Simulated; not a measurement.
Computed results, one entry a study.

1T-IrSTe monolayer in a perpendicular field. The cell holds 3 atoms: 1 Te, 1 Ir and 1 S. Its edges and angles: a = 3.493 Å, b = 3.493 Å, c = 21.037 Å, α = 90.0°, β = 90.0°, γ = 120.0°. Vacuum lies along c. The calculation used plane-wave DFT, PBE-D3(BJ), built-in PAW (set soft_1); PAW set soft_1 (and 1 further level or step), with cutoff 420 eV, 18×18×1 k-mesh, smearing width 0.02585 eV, 1 layers, stack 1T-IrSTe monolayer, PAW set soft 1 in one of its runs. The gap without field is none and the work function, upper face is 5.08 eV. The step between the vacuum levels is 0.744 eV and the equivalent conductor thickness, atoms held is 5.41 Å. It took 4 runs, 5.1 min in all on 2 threads of Arm Neoverse V1, shared host (the runs of this entry). The induced dipole equals that of a perfect conductor 5.41 Å thick, while the outer atoms lie 3.04 Å apart. The two faces differ: the vacuum level above lies 0.74 eV higher than the one below. The program's warnings: xc potential rough in thin density. There is no gap over 0.03 eV, with or without the field. The first relaxation ran with spin and lost its moment, and the later runs have none; other magnetic states were not tried. Spin-orbit coupling is left out, which matters for the bands of elements this heavy.

[Hosts, paths, dates, database ids (printed as entryN), source tags and the programs' standing remarks are cut or masked in the printed files.]

[Maps of the electrostatic potential energy from the program leave out the sawtooth potential of an applied field or a dipole correction, so their vacuum need not be flat; planar profiles and work functions include it.]
